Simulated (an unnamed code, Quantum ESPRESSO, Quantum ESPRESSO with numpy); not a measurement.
# MgH2 (invented, CdI2 type): band edges in two programs, part 3 of 4

Wanted: the same band-edge quantities of MgH2 (invented, CdI2 type) from two programs at one cell.

Quantum ESPRESSO 7.5 and the unnamed code; DFT LDA, scalar-relativistic, plane waves, GBRV ultrasoft pseudopotentials (the session's first sound run).

So far, gap on the ground-state mesh (eV): step 2 (ground state, Quantum ESPRESSO) 3.65.

## (6) Deformation potentials, Quantum ESPRESSO

Levels of different cells share no zero. Differences between bands need none; single edges are taken against the potential at the nuclei and a deep semicore band.

Numbers from this step:

```
modulus for uniform scaling (Voigt)     : 36.1 GPa
conduction volume potential             : 1.341 eV, from the deepest semicore band
valence volume potential                : 1.506 eV, from the deepest semicore band
longitudinal constants                  : 121.6, 121.6, 17.2 GPa, along x, y and z of the run's Cartesian frame, ions relaxed
effective acoustic potentials           : 2.99, 3.74 eV, electrons and holes, as the scattering model takes them: the volume part, with a shear part where a uniaxial potential or b and d were obtained; below cubic symmetry the r.m.s. over the strain directions that were run, each counted once
bulk modulus                            : 14.5 GPa
volume deformation potential of the gap : -0.165 eV, dE_gap/dlnV
pressure coefficient of the gap         : -261.2 meV/GPa
```

Central differences at +-0.01; hydro per unit volume strain; mean over a degenerate set; potential at the nuclei: smooth potential under a Gaussian of 0.2 Å, mean over atoms; neither reference gives absolute potentials. Deformation, by row:

| strain | band | point | kx (Å⁻¹) | ky (Å⁻¹) | kz (Å⁻¹) | dE/d(strain), from the electrostatic potential at the nuclei (eV) | the same from the deepest semicore band (eV) | lowest branch less the mean (eV) | highest branch less the mean (eV) |
| --- | --- | --- | --- | --- | --- | --- | --- | --- | --- |
| hydro | conduction | (0,0.45,-0.39) | -0.945 | 0.545 | 0.581 | 0.086 | 1.341 | - | - |
| hydro | conduction | K | 0.706 | -1.223 | 0 | -2.589 | -1.334 | - | - |
| hydro | valence | Γ-K 0.55 | -0.782 | 0.001 | 0 | 0.251 | 1.506 | - | - |
| xx | conduction | (0,0.45,-0.39) | -0.945 | 0.545 | 0.581 | -3.303 | -1.464 | - | - |
| xx | conduction | (0,0.45,-0.39) | 0 | -1.091 | 0.581 | 4.483 | 6.322 | - | - |
| xx | conduction | K | 0.706 | -1.223 | 0 | -5.953 | -4.114 | - | - |
| xx | valence | Γ-K 0.55 | -0.782 | 0.001 | 0 | 1.041 | 2.88 | - | - |
| xx | valence | Γ-K 0.55 | -0.39 | -0.677 | 0 | 2.678 | 4.517 | - | - |
| xx | valence | Γ-K 0.55 | -0.392 | -0.676 | 0 | 2.666 | 4.505 | - | - |
| zz | conduction | (0,0.45,-0.39) | -0.945 | 0.545 | 0.581 | 1.675 | 1.762 | - | - |
| zz | conduction | K | 0.706 | -1.223 | 0 | 4.141 | 4.228 | - | - |
| zz | valence | Γ-K 0.55 | -0.782 | 0.001 | 0 | -3.497 | -3.41 | - | - |

One per cent more volume, by uniform scaling, moves the gap of 3.49 eV by -2 meV.

## (7) Zone-centre phonons and dielectric response, Quantum ESPRESSO

The response to fields and displacements at Γ gives ε∞, the Born charges and the optical modes.

This step: DFT LDA, scalar-relativistic, plane waves, GBRV ultrasoft pseudopotentials (Quantum ESPRESSO 7.5).

ph.in

```
phonons
&INPUTPH
  prefix = 'x'
  outdir = './tmp'
  fildyn = 'g.dyn'
  tr2_ph = 1.0d-16
  epsil  = .true.
/
0.000000000 0.000000000 0.000000000
```

scf.in

```
&CONTROL
  calculation = 'scf'
  prefix      = 'x'
  outdir      = './tmp'
  pseudo_dir  = './pseudo'
  tprnfor     = .true.
  tstress     = .true.
/
&SYSTEM
  ibrav       = 0
  nat         = 3
  ntyp        = 2
  ecutwfc     = 45.0
  ecutrho     = 270.0
  occupations = 'fixed'
  nbnd        = 8
/
&ELECTRONS
  conv_thr         = 1.0d-12
  mixing_beta      = 0.7
  electron_maxstep = 100
/
ATOMIC_SPECIES
 Mg     24.3050  Mg.upf
 H       1.0080  H.upf
CELL_PARAMETERS angstrom
     2.967122932    0.000000000    0.000000000
    -1.483561466    2.569603835    0.000000000
     0.000000000    0.000000000    4.183560042
ATOMIC_POSITIONS crystal
 Mg     0.000000000   0.000000000   0.000000000
 H      0.333333333   0.666666667   0.223590574
 H      0.666666667   0.333333333   0.776409426
K_POINTS automatic
 9 9 4 0 0 0
```

Run with:

```sh
> OMP_NUM_THREADS=1 mpirun -n 4 ph.x -nk 4 -in ph.in > ph.out
```

The log of the run:

```text
[banner, memory and clock lines left out]
Program PHONON v.7.5

     ./tmp/x.save/

     IMPORTANT: XC functional enforced from input :
     Exchange-correlation= PZ
                           (   1   1   0   0   0   0   0)
     Any further DFT definition will be discarded
     Please, verify this is what you really want

     G-vector sticks info

     Reading collected, re-writing distributed wavefunctions in ./tmp/

     Number and degeneracy of irreps per q-point
       N         xq(1)         xq(2)         xq(3)   N irreps
       1   0.000000000   0.000000000   0.000000000       6
        1   2   1   1   2   2

     Calculation of q =    0.0000000   0.0000000   0.0000000

     phonons

     bravais-lattice index     =            0
     lattice parameter (alat)  =       5.6070  a.u.
     unit-cell volume          =     215.2506 (a.u.)^3
     number of atoms/cell      =            3
     number of atomic types    =            2
     kinetic-energy cut-off    =      45.0000  Ry
     charge density cut-off    =     270.0000  Ry
     convergence threshold     =      1.0E-16
     beta                      =       0.7000
     number of iterations used =            4
     Exchange-correlation= PZ
                           (   1   1   0   0   0   0   0)

     celldm(1)=    5.60705  celldm(2)=    0.00000  celldm(3)=    0.00000
     celldm(4)=    0.00000  celldm(5)=    0.00000  celldm(6)=    0.00000

     crystal axes: (cart. coord. in units of alat)
               a(1) = (  1.0000  0.0000  0.0000 )
               a(2) = ( -0.5000  0.8660  0.0000 )
               a(3) = (  0.0000  0.0000  1.4100 )

     reciprocal axes: (cart. coord. in units 2 pi/alat)
               b(1) = (  1.0000  0.5774 -0.0000 )
               b(2) = (  0.0000  1.1547  0.0000 )
               b(3) = (  0.0000 -0.0000  0.7092 )

     Atoms inside the unit cell:

     Cartesian axes

     site n.  atom      mass           positions (alat units)
        1  Mg     24.3050   tau(    1) = (    0.00000    0.00000    0.00000  )
        2  H       1.0080   tau(    2) = (   -0.00000    0.57735    0.31526  )
        3  H       1.0080   tau(    3) = (    0.50000    0.28868    1.09472  )

     Computing dynamical matrix for
                    q = (   0.0000000   0.0000000   0.0000000 )

     13 Sym.Ops. (with q -> -q+G )

     G cutoff =  215.0170  (  16187 G-vectors)     FFT grid: ( 30, 30, 45)
     G cutoff =  143.3447  (   8763 G-vectors)  smooth grid: ( 24, 24, 36)
     number of k points=    43
                       cart. coord. in units 2pi/alat
        k(    1) = (   0.0000000   0.0000000   0.0000000), wk =   0.0061728
        k(    2) = (   0.0000000   0.0000000   0.1773085), wk =   0.0123457
        k(    3) = (   0.0000000   0.0000000  -0.3546170), wk =   0.0061728
        k(    4) = (   0.0000000   0.1283001   0.0000000), wk =   0.0370370
        k(    5) = (   0.0000000   0.1283001   0.1773085), wk =   0.0370370
        k(    6) = (   0.0000000   0.1283001  -0.3546170), wk =   0.0370370
        k(    7) = (   0.0000000   0.2566001   0.0000000), wk =   0.0370370
        k(    8) = (   0.0000000   0.2566001   0.1773085), wk =   0.0370370
        k(    9) = (   0.0000000   0.2566001  -0.3546170), wk =   0.0370370
        k(   10) = (   0.0000000   0.3849002   0.0000000), wk =   0.0370370
        k(   11) = (   0.0000000   0.3849002   0.1773085), wk =   0.0370370
        k(   12) = (   0.0000000   0.3849002  -0.3546170), wk =   0.0370370
        k(   13) = (   0.0000000   0.5132002   0.0000000), wk =   0.0370370
        k(   14) = (   0.0000000   0.5132002   0.1773085), wk =   0.0370370
        k(   15) = (   0.0000000   0.5132002  -0.3546170), wk =   0.0370370
        k(   16) = (   0.1111111   0.1924501   0.0000000), wk =   0.0370370
[...]
k(   36) = (   0.3333333   0.5773503  -0.3546170), wk =   0.0123457
        k(   37) = (   0.0000000   0.1283001  -0.1773085), wk =   0.0370370
        k(   38) = (   0.0000000   0.2566001  -0.1773085), wk =   0.0370370
        k(   39) = (   0.0000000   0.3849002  -0.1773085), wk =   0.0370370
        k(   40) = (   0.0000000   0.5132002  -0.1773085), wk =   0.0370370
        k(   41) = (  -0.1111111   0.3207501  -0.1773085), wk =   0.0740741
        k(   42) = (  -0.1111111   0.4490502  -0.1773085), wk =   0.0740741
        k(   43) = (  -0.2222222   0.5132002  -0.1773085), wk =   0.0740741

     PseudoPot. # 1 for Mg read from file:
     ./pseudo/Mg.upf
     Pseudo is Ultrasoft, Zval = 10.0
     Using radial grid of  821 points,  7 beta functions with:
                l(1) =   0
                l(2) =   0
                l(3) =   0
                l(4) =   1
                l(5) =   1
                l(6) =   2
                l(7) =   2
     Q(r) pseudized with  8 coefficients,  rinner =    1.200   1.200   1.200
                                                       1.200   1.200

     PseudoPot. # 2 for H  read from file:
     ./pseudo/H.upf
     Pseudo is Ultrasoft, Zval =  1.0
     Using radial grid of  615 points,  2 beta functions with:
                l(1) =   0
                l(2) =   0
     Q(r) pseudized with  8 coefficients,  rinner =    0.700

     Mode symmetry, D_3d (-3m)  point group:

     Electric field:
     Dielectric constant
     Born effective charges as d Force / d E

     Atomic displacements:
     There are    6 irreducible representations

     Representation     1      1 modes -  To be done

     Representation     2      2 modes -  To be done

     Representation     3      1 modes -  To be done

     Representation     4      1 modes -  To be done

     Representation     5      2 modes -  To be done

     Representation     6      2 modes -  To be done

     Alpha used in Ewald sum =   2.7000

     Electric Fields Calculation

      thresh= 1.000E-02 alpha_mix =  0.700 |ddv_scf|^2 =  2.286E-07

      thresh= 4.781E-05 alpha_mix =  0.700 |ddv_scf|^2 =  1.293E-08

      thresh= 1.137E-05 alpha_mix =  0.700 |ddv_scf|^2 =  1.862E-10

      thresh= 1.365E-06 alpha_mix =  0.700 |ddv_scf|^2 =  4.940E-12

      thresh= 2.223E-07 alpha_mix =  0.700 |ddv_scf|^2 =  2.580E-14

      thresh= 1.606E-08 alpha_mix =  0.700 |ddv_scf|^2 =  6.047E-17

     End of electric fields calculation

          Dielectric constant in cartesian axis

          (       4.214047014       0.000000000       0.000000000 )
          (      -0.000000000       4.214047014       0.000000000 )
          (       0.000000000       0.000000000       3.523354884 )

          Effective charges (d Force / dE) in cartesian axis without acoustic sum rule applied (asr)

           atom    1  Mg    Mean Z*:        1.69544
      Ex  (        1.93500        0.00000        0.00000 )
      Ey  (        0.00000        1.93500       -0.00000 )
      Ez  (        0.00000        0.00000        1.21633 )
           atom    2  H     Mean Z*:       -0.85183
      Ex  (       -0.96757        0.00000       -0.00000 )
      Ey  (        0.00000       -0.96757       -0.00000 )
      Ez  (        0.00000        0.00000       -0.62036 )
           atom    3  H     Mean Z*:       -0.85183
      Ex  (       -0.96757       -0.00000       -0.00000 )
      Ey  (       -0.00000       -0.96757       -0.00000 )
      Ez  (       -0.00000       -0.00000       -0.62036 )

          Effective charges Sum: Mean:       -0.00822
             -0.00014        0.00000        0.00000
              0.00000       -0.00014        0.00000
             -0.00000       -0.00000       -0.02438

          Effective charges (d Force / dE) in cartesian axis with asr applied:
           atom    1  Mg    Mean Z*:        1.69818
      E*x (        1.93504        0.00000        0.00000 )
      E*y (        0.00000        1.93504       -0.00000 )
      E*z (        0.00000        0.00000        1.22446 )
           atom    2  H     Mean Z*:       -0.84909
      E*x (       -0.96752       -0.00000       -0.00000 )
      E*y (        0.00000       -0.96752        0.00000 )
      E*z (        0.00000       -0.00000       -0.61223 )
           atom    3  H     Mean Z*:       -0.84909
      E*x (       -0.96752       -0.00000       -0.00000 )
      E*y (       -0.00000       -0.96752        0.00000 )
      E*z (       -0.00000       -0.00000       -0.61223 )

     Representation #   1 mode #   1

     Self-consistent Calculation

      thresh= 1.000E-02 alpha_mix =  0.700 |ddv_scf|^2 =  7.052E-07

      thresh= 8.398E-05 alpha_mix =  0.700 |ddv_scf|^2 =  2.084E-08

      thresh= 1.444E-05 alpha_mix =  0.700 |ddv_scf|^2 =  2.711E-11

      thresh= 5.206E-07 alpha_mix =  0.700 |ddv_scf|^2 =  2.633E-12

      thresh= 1.623E-07 alpha_mix =  0.700 |ddv_scf|^2 =  2.685E-15

      thresh= 5.182E-09 alpha_mix =  0.700 |ddv_scf|^2 =  7.935E-17

     End of self-consistent calculation

     Convergence has been achieved

     Representation #   2 modes #   2   3

     Self-consistent Calculation

      thresh= 1.000E-02 alpha_mix =  0.700 |ddv_scf|^2 =  1.307E-08

      thresh= 1.143E-05 alpha_mix =  0.700 |ddv_scf|^2 =  2.614E-10

      thresh= 1.617E-06 alpha_mix =  0.700 |ddv_scf|^2 =  9.762E-13

      thresh= 9.880E-08 alpha_mix =  0.700 |ddv_scf|^2 =  1.222E-15

[...]
End of self-consistent calculation

     Convergence has been achieved

     Representation #   3 mode #   4

     Self-consistent Calculation

[...]
End of self-consistent calculation

     Convergence has been achieved

     Representation #   4 mode #   5

     Self-consistent Calculation

[...]
End of self-consistent calculation

     Convergence has been achieved

     Representation #   5 modes #   6   7

     Self-consistent Calculation

[...]
thresh= 1.239E-08 alpha_mix =  0.700 |ddv_scf|^2 =  4.487E-17

     End of self-consistent calculation

     Convergence has been achieved

     Representation #   6 modes #   8   9

     Self-consistent Calculation

      thresh= 1.000E-02 alpha_mix =  0.700 |ddv_scf|^2 =  7.427E-06

      thresh= 2.725E-04 alpha_mix =  0.700 |ddv_scf|^2 =  4.619E-08

      thresh= 2.149E-05 alpha_mix =  0.700 |ddv_scf|^2 =  3.815E-10

      thresh= 1.953E-06 alpha_mix =  0.700 |ddv_scf|^2 =  1.746E-12

      thresh= 1.321E-07 alpha_mix =  0.700 |ddv_scf|^2 =  3.799E-15

      thresh= 6.163E-09 alpha_mix =  0.700 |ddv_scf|^2 =  1.519E-16

      thresh= 1.233E-09 alpha_mix =  0.700 |ddv_scf|^2 =  1.593E-19

     End of self-consistent calculation

     Convergence has been achieved

     Number of q in the star =    1
     List of q in the star:
          1   0.000000000   0.000000000   0.000000000

          Dielectric constant in cartesian axis

          (       4.214047014       0.000000000       0.000000000 )
          (      -0.000000000       4.214047014       0.000000000 )
          (       0.000000000       0.000000000       3.523354884 )

          Effective charges (d Force / dE) in cartesian axis without acoustic sum rule applied (asr)

           atom    1  Mg    Mean Z*:        1.69544
      Ex  (        1.93500        0.00000        0.00000 )
      Ey  (        0.00000        1.93500       -0.00000 )
      Ez  (        0.00000        0.00000        1.21633 )
           atom    2  H     Mean Z*:       -0.85183
      Ex  (       -0.96757        0.00000       -0.00000 )
      Ey  (        0.00000       -0.96757       -0.00000 )
      Ez  (        0.00000        0.00000       -0.62036 )
           atom    3  H     Mean Z*:       -0.85183
      Ex  (       -0.96757       -0.00000       -0.00000 )
      Ey  (       -0.00000       -0.96757       -0.00000 )
      Ez  (       -0.00000       -0.00000       -0.62036 )

          Effective charges Sum: Mean:       -0.00822
             -0.00014        0.00000        0.00000
              0.00000       -0.00014        0.00000
             -0.00000       -0.00000       -0.02438

          Effective charges (d Force / dE) in cartesian axis with asr applied:
           atom    1  Mg    Mean Z*:        1.69818
      E*x (        1.93504        0.00000        0.00000 )
      E*y (        0.00000        1.93504       -0.00000 )
      E*z (        0.00000        0.00000        1.22446 )
           atom    2  H     Mean Z*:       -0.84909
      E*x (       -0.96752       -0.00000       -0.00000 )
      E*y (        0.00000       -0.96752        0.00000 )
      E*z (        0.00000       -0.00000       -0.61223 )
           atom    3  H     Mean Z*:       -0.84909
      E*x (       -0.96752       -0.00000       -0.00000 )
      E*y (       -0.00000       -0.96752        0.00000 )
      E*z (       -0.00000       -0.00000       -0.61223 )

     Diagonalizing the dynamical matrix

     q = (    0.000000000   0.000000000   0.000000000 )

 **************************************************************************
     freq (    1) =      -0.717716 [THz] =     -23.940433 [cm-1]
     freq (    2) =      -0.717716 [THz] =     -23.940433 [cm-1]
     freq (    3) =      -0.334955 [THz] =     -11.172884 [cm-1]
     freq (    4) =      24.895146 [THz] =     830.412682 [cm-1]
     freq (    5) =      25.745907 [THz] =     858.791017 [cm-1]
     freq (    6) =      25.745907 [THz] =     858.791017 [cm-1]
     freq (    7) =      31.111862 [THz] =    1037.780022 [cm-1]
     freq (    8) =      33.060723 [THz] =    1102.787011 [cm-1]
     freq (    9) =      33.060723 [THz] =    1102.787011 [cm-1]
 **************************************************************************

     Mode symmetry, D_3d (-3m)  point group:

     freq (   1-   2) =        -23.9  [cm-1]   --> E_u  L_3'       I
     freq (   3-   3) =        -11.2  [cm-1]   --> A_2u L_2'       I
     freq (   4-   4) =        830.4  [cm-1]   --> A_2u L_2'       I
     freq (   5-   6) =        858.8  [cm-1]   --> E_u  L_3'       I
     freq (   7-   7) =       1037.8  [cm-1]   --> A_1g L_1        R
     freq (   8-   9) =       1102.8  [cm-1]   --> E_g  L_3        R
```

ε∞:

```
4.21 0.00 0.00
0.00 4.21 0.00
0.00 0.00 3.52
```

Born charge (rows field, columns displacement), before the sum rule (e), principal values of the symmetric part by kind of site:

| atom | atoms with these values | low | middle | high | mean |
| --- | --- | --- | --- | --- | --- |
| Mg1 | 1 | 1.22 | 1.94 | 1.94 | 1.70 |
| H2 | 2 | -0.97 | -0.97 | -0.62 | -0.85 |

In full for Mg1:

```
1.94 0.00 0.00
0.00 1.94 0.00
0.00 0.00 1.22
```

Normalised displacements of the dynamical-matrix file; no sum rule. Modes at Γ, with each element's share of the kinetic energy (negative means imaginary):

| mode | frequency (cm⁻¹) | symmetry | Mg % | H % |
| --- | --- | --- | --- | --- |
| 1 | -23.9 | E_u L_3' I | 92 | 8 |
| 2 | -23.9 | E_u L_3' I | 92 | 8 |
| 3 | -11.2 | A_2u L_2' I | 92 | 8 |
| 4 | 830.4 | A_2u L_2' I | 8 | 92 |
| 5 | 858.8 | E_u L_3' I | 8 | 92 |
| 6 | 858.8 | E_u L_3' I | 8 | 92 |
| 7 | 1037.8 | A_1g L_1 R | 0 | 100 |
| 8 | 1102.8 | E_g L_3 R | 0 | 100 |
| 9 | 1102.8 | E_g L_3 R | 0 | 100 |

Displacements in mode 2 (-23.9 cm⁻¹), the largest set to 1:
```
Mg1 -1.00  0.00  0.00
H2  -1.00  0.00  0.00
H3  -1.00  0.00  0.00
```

Displacements in mode 4 (830.4 cm⁻¹), the largest set to 1:
```
Mg1  0.00  0.00  0.08
H2   0.00  0.00 -1.00
H3   0.00  0.00 -1.00
```

The three lowest modes stand at up to 24 cm⁻¹ in size, where pure translations would give zero.

[end of part 3 of 4]

[Launcher and loader lines and one remark on files are left out of these logs.]

[Logs are printed without paths, hosts, clocks, repeated set-up lines and the standing remarks that a program may print on its own settings, such as how far it seeks lower states.]

[Hosts, paths, dates, database ids (printed as entryN), source tags and the programs' standing remarks are cut or masked in the printed files.]
